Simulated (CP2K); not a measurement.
# Near-edge X-ray absorption of oxetane by TDDFT, part 2 of 2

Where do the core excitations of oxetane lie (O K edge), and which settings decide that?

CP2K 2026.2; core excitations of oxetane by linear-response TDDFT with core-valence separation.

So far. Step 2 (Geometry): The optimisation converged. Bond lengths (Å): C1–C2 1.542, C1–C4 1.541, C2–O3 1.465, O3–C4 1.467, C–H 1.095 to 1.101. Step 4 (GW2X correction, O K edge): Against PBEh(45%) in aug-cc-pVDZ, the leading line moves by +4.72 eV, to 535.26 eV.

## Step 5: Another functional, O K edge

Level of this step: core excitations by linear-response TDDFT with core-valence separation, all-electron GAPW, BHandHLYP (CP2K).

Changed: functional from PBEh(45%) to BHandHLYP.

Contents of run.inp:

```
&GLOBAL
  PROJECT mol
  RUN_TYPE ENERGY
  PRINT_LEVEL LOW
  PREFERRED_DIAG_LIBRARY SCALAPACK
&END GLOBAL
&FORCE_EVAL
  &DFT
    BASIS_SET_FILE_NAME EMSL_BASIS_SETS
    POTENTIAL_FILE_NAME POTENTIAL
    AUTO_BASIS RI_XAS MEDIUM
    CHARGE 0
    &MGRID
      CUTOFF 300
      REL_CUTOFF 50
      NGRIDS 5
    &END MGRID
    &QS
      METHOD GAPW
    &END QS
    &POISSON
      PERIODIC NONE
      PSOLVER WAVELET
    &END POISSON
    &SCF
      SCF_GUESS ATOMIC
      EPS_SCF 1.0E-07
      MAX_SCF 60
    &END SCF
    &XC
      &XC_FUNCTIONAL
        &HYB_GGA_XC_BHANDHLYP
        &END HYB_GGA_XC_BHANDHLYP
      &END XC_FUNCTIONAL
      &HF
        FRACTION 0.5
        &MEMORY
          MAX_MEMORY 3600
        &END MEMORY
      &END HF
    &END XC
    &XAS_TDP
      &DONOR_STATES
        DEFINE_EXCITED BY_INDEX
        ATOM_LIST 3
        STATE_TYPES 1s
        N_SEARCH 4
        LOCALIZE
      &END DONOR_STATES
      TAMM_DANCOFF T
      N_EXCITED 30
      GRID O 150 200
      &KERNEL
        RI_REGION 3
        &XC_FUNCTIONAL
          &HYB_GGA_XC_BHANDHLYP
          &END HYB_GGA_XC_BHANDHLYP
        &END XC_FUNCTIONAL
        &EXACT_EXCHANGE
          FRACTION 0.5
        &END EXACT_EXCHANGE
      &END KERNEL
    &END XAS_TDP
    &LOCALIZE
    &END LOCALIZE
  &END DFT
  &SUBSYS
    &CELL
      ABC 12 12 12
      PERIODIC NONE
    &END CELL
    &TOPOLOGY
      &CENTER_COORDINATES
      &END CENTER_COORDINATES
    &END TOPOLOGY
    &COORD
      C    -0.086337    0.631730   -0.479383
      C     1.074876   -0.196367    0.106225
      O     0.151147   -1.050489    0.856393
      C    -1.001513   -0.334147    0.298728
      H    -0.125849    1.674077   -0.144981
      H    -0.186497    0.601572   -1.569687
      H     1.659760   -0.780314   -0.621726
      H     1.762419    0.340014    0.778193
      H    -1.619859    0.113618    1.092030
      H    -1.628147   -0.999694   -0.315794
    &END COORD
    &KIND C
      BASIS_SET aug-cc-pVDZ
      POTENTIAL ALL
    &END KIND
    &KIND O
      BASIS_SET aug-cc-pVDZ
      POTENTIAL ALL
    &END KIND
    &KIND H
      BASIS_SET aug-cc-pVDZ
      POTENTIAL ALL
    &END KIND
  &END SUBSYS
&END FORCE_EVAL
```

Started as:

```bash
> OMP_NUM_THREADS=2 cp2k.psmp -i run.inp -o run.out
```

Numbers of over 12 decimals in the logs are rounded to 6 here.

The log of the run:

```text
 [... SCF ...]
 Total energy:                                              -193.011617
 [...]
  # Start of calculations for donor state of type 1s for atom   3 of kind O
    The following localized MO(s) have been associated with the donor state(s)
    based on the overlap with the components of a minimal STO basis:
                                             Spin   MO index     overlap(sum)
                                                1          1          0.99711
    The next best overlap for spin 1 is 0.00000 for MO with index    1
    Mulliken population analysis retricted to the associated MO(s) yields:
                                                  Spin  MO index     charge
                                                     1         1      0.997
    Calculations done:
    First singlet XAS excitation energy (eV):                533.107008
  !===========================================================================!
  !     End of TDDFPT driven X-rays absorption spectroscopy calculations      !
  !===========================================================================!
 ENERGY| Total FORCE_EVAL ( QS ) energy [hartree]           -193.011617
```

It took 35 s on 2 threads of Arm Neoverse V2, shared host; peak memory 1.4 GiB.

Against PBEh(45%) in aug-cc-pVDZ, the leading line moves by +2.57 eV, to 533.11 eV. The next line of O3 over the strength cut lies 0.33 eV higher, against 0.45.

## Step 6: Another basis, O K edge

Changed: basis from aug-cc-pVDZ to 6-311G**.

Contents of run.inp:

```
&GLOBAL
  PROJECT mol
  RUN_TYPE ENERGY
  PRINT_LEVEL LOW
  PREFERRED_DIAG_LIBRARY SCALAPACK
&END GLOBAL
&FORCE_EVAL
  &DFT
    BASIS_SET_FILE_NAME EMSL_BASIS_SETS
    POTENTIAL_FILE_NAME POTENTIAL
    AUTO_BASIS RI_XAS MEDIUM
    CHARGE 0
    &MGRID
      CUTOFF 300
      REL_CUTOFF 50
      NGRIDS 5
    &END MGRID
    &QS
      METHOD GAPW
    &END QS
    &POISSON
      PERIODIC NONE
      PSOLVER WAVELET
    &END POISSON
    &SCF
      SCF_GUESS ATOMIC
      EPS_SCF 1.0E-07
      MAX_SCF 60
    &END SCF
    &XC
      &XC_FUNCTIONAL
        &HYB_GGA_XC_PBEH
          _BETA 0.45
        &END HYB_GGA_XC_PBEH
      &END XC_FUNCTIONAL
      &HF
        FRACTION 0.45
        &MEMORY
          MAX_MEMORY 3600
        &END MEMORY
      &END HF
    &END XC
    &XAS_TDP
      &DONOR_STATES
        DEFINE_EXCITED BY_INDEX
        ATOM_LIST 3
        STATE_TYPES 1s
        N_SEARCH 4
        LOCALIZE
      &END DONOR_STATES
      TAMM_DANCOFF T
      N_EXCITED 30
      GRID O 150 200
      &KERNEL
        RI_REGION 3
        &XC_FUNCTIONAL
          &HYB_GGA_XC_PBEH
            _BETA 0.45
          &END HYB_GGA_XC_PBEH
        &END XC_FUNCTIONAL
        &EXACT_EXCHANGE
          FRACTION 0.45
        &END EXACT_EXCHANGE
      &END KERNEL
    &END XAS_TDP
    &LOCALIZE
    &END LOCALIZE
  &END DFT
  &SUBSYS
    &CELL
      ABC 12 12 12
      PERIODIC NONE
    &END CELL
    &TOPOLOGY
      &CENTER_COORDINATES
      &END CENTER_COORDINATES
    &END TOPOLOGY
    &COORD
      C    -0.086337    0.631730   -0.479383
      C     1.074876   -0.196367    0.106225
      O     0.151147   -1.050489    0.856393
      C    -1.001513   -0.334147    0.298728
      H    -0.125849    1.674077   -0.144981
      H    -0.186497    0.601572   -1.569687
      H     1.659760   -0.780314   -0.621726
      H     1.762419    0.340014    0.778193
      H    -1.619859    0.113618    1.092030
      H    -1.628147   -0.999694   -0.315794
    &END COORD
    &KIND C
      BASIS_SET 6-311G**
      POTENTIAL ALL
    &END KIND
    &KIND O
      BASIS_SET 6-311G**
      POTENTIAL ALL
    &END KIND
    &KIND H
      BASIS_SET 6-311G**
      POTENTIAL ALL
    &END KIND
  &END SUBSYS
&END FORCE_EVAL
```

The log of the run:

```text
 [... SCF ...]
 Total energy:                                              -192.946117
 [...]
  # Start of calculations for donor state of type 1s for atom   3 of kind O
    The following localized MO(s) have been associated with the donor state(s)
    based on the overlap with the components of a minimal STO basis:
                                             Spin   MO index     overlap(sum)
                                                1          1          0.99901
    The next best overlap for spin 1 is 0.00000 for MO with index    1
    Mulliken population analysis retricted to the associated MO(s) yields:
                                                  Spin  MO index     charge
                                                     1         1      0.999
    Calculations done:
    First singlet XAS excitation energy (eV):                530.106985
  !===========================================================================!
  !     End of TDDFPT driven X-rays absorption spectroscopy calculations      !
  !===========================================================================!
 ENERGY| Total FORCE_EVAL ( QS ) energy [hartree]           -192.946117
```

Wall time 24 s (2 threads); peak memory 1.1 GiB; 38 s of CPU time.

Against PBEh(45%) in aug-cc-pVDZ, the leading line moves by -0.43 eV, to 530.11 eV; the strength of O3's goes from 0.0144 to 0.0223. The next line of O3 over the strength cut lies 0.53 eV higher, against 0.45.

```
              atom  energy (eV)  states  strength, one atom
O3 (bonded to 2 C)       530.11       1              0.0223
                         530.64       1              0.0514
                         532.34       1              0.0029
                         533.34       1              0.0073
```

## Step 7: The O K edge level by level

```
           level  exact exchange (%)  O3 (eV)
       PBEh(45%)                  45   530.54
       BHandHLYP                  50   533.11
PBEh(45%) + GW2X                  45   535.26
```

Leading lines.

## Step 8: Results

| Item | Value |
| --- | --- |
| O 1s ionisation energy, PBEh(45%) + GW2X | O3 537.58 eV |
| O K edge, leading lines, PBEh(45%) + GW2X | O3 535.26 eV |

In words: At the O K edge the leading line of O3 moves from 530.5 eV (PBEh(45%)) to 533.1 eV (BHandHLYP); with GW2X it lies at 535.3 eV (PBEh(45%)). Lines are vertical, at one geometry, with no vibrational structure. GW2X ionisation energies and lines can be off by 1 to 2 eV either way, and a good line position may hide errors that cancel. These values hold no scalar relativity, about 0.4 eV for O 1s. Rydberg lines, and the discretised continuum above threshold, depend on the basis and the box.

[Banner, clock and machine lines of the logs are left out without a mark of their own.]

[Logs are printed without paths, hosts, clocks, repeated set-up lines and the standing remarks that a program may print on its own settings, such as how far it seeks lower states.]

[Hosts, paths, dates, database ids (printed as entryN), source tags and the programs' standing remarks are cut or masked in the printed files.]
